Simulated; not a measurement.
# Ionisation potential and electron affinity of SnSeS (1T monolayer)

How far do hybrids and GW move each band edge of SnSeS (1T monolayer) on an absolute scale?

Method: density functionals and G0W0, plane waves, PAW, Coulomb interaction cut off across the vacuum.

Most raw output is cut from this account.

**1. Set-up**

The cell holds 3 atoms: 1 Sn, 1 S and 1 Se. Cell: a = 3.697 Å, b = 3.697 Å, c = 29.300 Å, α = 90.0°, β = 90.0°, γ = 120.0°. Vacuum lies along c.

As a file:

```cif
data_structure
_symmetry_space_group_name_H-M 'P 1'
_symmetry_Int_Tables_number 1
_cell_length_a 3.6970
_cell_length_b 3.6970
_cell_length_c 29.3000
_cell_angle_alpha 90.000
_cell_angle_beta 90.000
_cell_angle_gamma 120.000
_cell_volume 346.81
loop_
_atom_site_label
_atom_site_type_symbol
_atom_site_fract_x
_atom_site_fract_y
_atom_site_fract_z
_atom_site_occupancy
Sn1 Sn 0.00000 0.00000 0.50261 1
S2 S 0.33333 0.66667 0.55239 1
Se3 Se 0.66667 0.33333 0.44761 1
```

The structure was relaxed with PBEsol-D3(BJ). The runs that relaxed it are not among those shown. The Coulomb interaction is cut off across the vacuum.

**2. PBEsol, 6×6×1 mesh**

Levels along a band path, at the cheap level, show where the edges lie and whether the meshes to come will hold them.

This step: DFT, PBEsol, plane waves, PAW; PAW set soft_1.

Contents of input.yaml:

```yaml
crystal:
  lattice:
    - [3.6969576326, 0.0, 0.0]
    - [-1.8484788163, 3.2016592265, 0.0]
    - [0.0, 0.0, 29.3]
  atoms:
    - { symbol: Sn, position: [0.0, 0.0, 0.5026077827] }
    - { symbol: S, position: [0.3333333333, 0.6666666667, 0.5523910675] }
    - { symbol: Se, position: [0.6666666667, 0.3333333333, 0.4476089325] }
  periodic: [true, true, false]
kpoints:
  mp_grid: { grid: [6, 6, 1] }
  band_path:
    path:
      - [0, 0, 0]
      - [0.5, 0, 0]
      - [0.3333333333333, 0.3333333333333, 0]
      - [0, 0, 0]
    npoints: 10
hamiltonian:
  xc: pbesol
  pseudopotentials: { kind: paw, paw: { folder: soft_1 }, xc_functional: pbe }
scf:
  occupations: { method: fermi_dirac, width: 0.02 }
  n_extra_bands: 5
output:
  eigenvalues: true
  write_density: true
  write_potential: true
  elf: true
  volumetric_format: npy
```

Command:

```bash
> dft run input.yaml --threads 4 --pin off --max-ram 17510MiB --backend cpu --events-out ev --progress --plain --runs-dir out
```

Elapsed: 5.7 s, on 4 threads of Arm Neoverse V1, shared host; peak memory 0.57 GiB.

This step gave:

| Quantity | Value |
| --- | --- |
| filled bands | 18 |
| gap | 0.8725 eV |
| valence top at | Γ |
| conduction bottom at | M |
| least direct gap | 1.368 eV |
| cell height | 29.30 Å |
| thickness between outer atoms | 3.070 Å |
| ionisation potential (top face) | 6.234 eV |
| electron affinity (top face) | 5.361 eV |

The gap is indirect, with the least direct gap 0.50 eV higher.

Table of planar mean of the electrostatic potential energy by height above the sheet's middle:

| height above the sheet's middle (Å) | planar mean of the electrostatic potential energy (eV) |
| --- | --- |
| -8 | -0.156 |
| -7 | -0.156 |
| -6 | -0.156 |
| -5 | -0.157 |
| -4 | -0.183 |
| -3 | -0.708 |
| -2 | -6.77 |
| -1 | -9.46 |
| 0 | -11.2 |
| 1 | -11.6 |
| 2 | -7.76 |
| 3 | -0.251 |
| 4 | 0.138 |
| 5 | 0.155 |
| 6 | 0.156 |
| 7 | 0.156 |
| 8 | 0.156 |

**3. HSE06, 6×6×1 mesh**

The screened hybrid is the usual rung above semilocal functionals: a quarter of exact exchange, cut off beyond a few ångström.

This step: DFT, HSE06, plane waves, PAW; PAW set soft_1.

Contents of input.yaml:

```yaml
crystal:
  lattice:
    - [3.6969576326, 0.0, 0.0]
    - [-1.8484788163, 3.2016592265, 0.0]
    - [0.0, 0.0, 29.3]
  atoms:
    - { symbol: Sn, position: [0.0, 0.0, 0.5026077827] }
    - { symbol: S, position: [0.3333333333, 0.6666666667, 0.5523910675] }
    - { symbol: Se, position: [0.6666666667, 0.3333333333, 0.4476089325] }
  periodic: [true, true, false]
kpoints:
  mp_grid: { grid: [6, 6, 1] }
  band_path:
    path: [[0.0, 0.0, 0.0], [0.5, 0.0, 0.0], [0.3333333333, 0.3333333333, 0.0]]
    npoints: 1
hamiltonian:
  xc: hse06
  pseudopotentials: { kind: paw, paw: { folder: soft_1 } }
scf:
  occupations: { method: fixed }
  n_extra_bands: 5
output:
  eigenvalues: true
```

Wall time 86 s (4 threads); peak memory 4.9 GiB; 5.1 min of CPU time.

This step gave:

| Quantity | Value |
| --- | --- |
| gap | 1.649 eV |
| valence top at | Γ |
| conduction bottom at | M |
| least direct gap | 2.195 eV |
| cell height | 29.30 Å |
| thickness between outer atoms | 3.070 Å |
| ionisation potential (top face) | 6.776 eV |
| electron affinity (top face) | 5.128 eV |
| exact-exchange fraction | 0.25 |

The gap stands +0.78 eV against PBEsol.

**4. G0W0@PBEsol, 224 bands, 6×6×1 mesh**

G0W0 replaces the xc potential by the self-energy, built once from these orbitals. Only a window of levels is corrected, while the sums run over the empty bands that the input names. This step takes PAW set soft_1 files.

This step: G0W0 on PBEsol, plane waves, PAW; PAW set soft_1.

Contents of input.yaml:

```yaml
crystal:
  lattice:
    - [3.6969576326, 0.0, 0.0]
    - [-1.8484788163, 3.2016592265, 0.0]
    - [0.0, 0.0, 29.3]
  atoms:
    - { symbol: Sn, position: [0.0, 0.0, 0.5026077827] }
    - { symbol: S, position: [0.3333333333, 0.6666666667, 0.5523910675] }
    - { symbol: Se, position: [0.6666666667, 0.3333333333, 0.4476089325] }
  periodic: [true, true, false]
kpoints:
  mp_grid: { grid: [6, 6, 1] }
hamiltonian:
  xc: pbesol
  pseudopotentials: { kind: paw, paw: { folder: soft_1 }, xc_functional: pbe }
scf:
  occupations: { method: fixed }
gw:
  n_empty_bands: 206
  ecut_chi: 41
  qp_bands: [v2, c2]
  qp_kpoints: band_edges
  screening: { model: contour_deformation }
```

The job ended after 81 s (4 threads; peak memory 2 GiB; 5 min of CPU time).

This step gave:

* bands summed: 224
* plane waves in the screening matrix: 181
* G0W0 gap on the mesh: 1.959 eV
* k of the valence top: 0, 0, 0
* k of the conduction bottom: 0, -0.5, 0
* starting gap on the mesh: 0.8724 eV
* least direct G0W0 gap on the computed points: 2.518 eV

The gap on the mesh goes from 0.87 eV to 1.96 eV, a correction of +1.09 eV. Between the two edge states, bare exchange in place of the xc potential would open the gap by 5.48 eV, and correlation takes back 4.40 eV.

**5. G0W0@PBEsol, 529 bands, 6×6×1 mesh**

Another rung: the empty bands reach about as high as the screening cutoff, so the two stay in balance.

Edit input.yaml of step 4 so:

```diff
@@ -17,5 +17,6 @@
   occupations: { method: fixed }
+  convergence: { dr2_threshold: 1.0e-10 }
 gw:
-  n_empty_bands: 206
-  ecut_chi: 41
+  n_empty_bands: 511
+  ecut_chi: 75.0
   qp_bands: [v2, c2]
```

Wall time 7.9 min (4 threads); peak memory 5.5 GiB; 30 min of CPU time.

Numbers from this step:

| Quantity | Value |
| --- | --- |
| bands summed | 529 |
| plane waves in the screening matrix | 539 |
| G0W0 gap on the mesh | 1.995 eV |
| k of the valence top | 0, 0, 0 |
| k of the conduction bottom | 0, -0.5, 0 |
| starting gap on the mesh | 0.8725 eV |
| least direct G0W0 gap on the computed points | 2.523 eV |

Against the run with 6×6×1 mesh, 206 empty bands, screening to 41 eV, PAW set soft_1 files, the gap moves by +0.04 eV.

**6. Edges on one scale**

Energies in eV below the vacuum level of the top face. Times are wall times on 4 threads of Arm Neoverse V1, shared host, good to a factor of about two.

| level | mesh | ionisation potential | electron affinity | difference | time |
| --- | --- | --- | --- | --- | --- |
| PBEsol | 6×6×1 | 6.23 | 5.36 | 0.87 | 5.7 s |
| HSE06 | 6×6×1 | 6.78 | 5.13 | 1.65 | 86 s |
| G0W0@PBEsol, 224 bands | 6×6×1 | 6.40 | 4.44 | 1.96 | 81 s |
| G0W0@PBEsol, 529 bands | 6×6×1 | 6.71 | 4.71 | 2.00 | 7.9 min |

**7. Results**

| Property | Result |
| --- | --- |
| PBEsol | IP 6.23 eV, EA 5.36 eV |
| HSE06 | IP 6.78 eV, EA 5.13 eV |
| G0W0@PBEsol, 529 bands (short of the band limit) | IP 6.71 eV, EA 4.71 eV |
| estimated G0W0 limit | IP 6.93 eV, EA 4.91 eV |
| known limits | not at the basis limit; coarse mesh for a sheet; no spin-orbit coupling |

**Reading.** From 224 to 529 bands the ionisation potential grows by +0.31 eV while the gap changes by +0.04 eV. A line in one over the bands estimates limits of 6.93 eV and 4.91 eV. Against PBEsol, G0W0 at that limit moves the valence edge by −0.70 eV and the conduction edge by +0.45 eV. The sheet has a dipole: the vacuum levels of its two faces differ (by 0.31 eV in one of the runs), so the bottom face's values shift. Absolute G0W0 levels, the valence edge above all, usually converge more slowly with bands than the gap, and all values hold for this one mesh. The mesh in the plane is coarse for a sheet; gap and any exciton binding can still move on denser ones. The many-body steps are scalar-relativistic: spin-orbit coupling is not in them.

[Paths, hosts, dates, memory and timing lines, banners, echoed tables and standing remarks are left out of the program output.]

[Logs are printed without paths, hosts, clocks, repeated set-up lines and the standing remarks that a program may print on its own settings, such as how far it seeks lower states.]

[Runs of the session that timed out or met a known fault of the program may be left out.]

[Cells called generated may have been cut or substituted from an entry of the Crystallography Open Database or the Materials Project.]

[Hosts, paths, dates, database ids (printed as entryN), source tags and the programs' standing remarks are cut or masked in the printed files.]
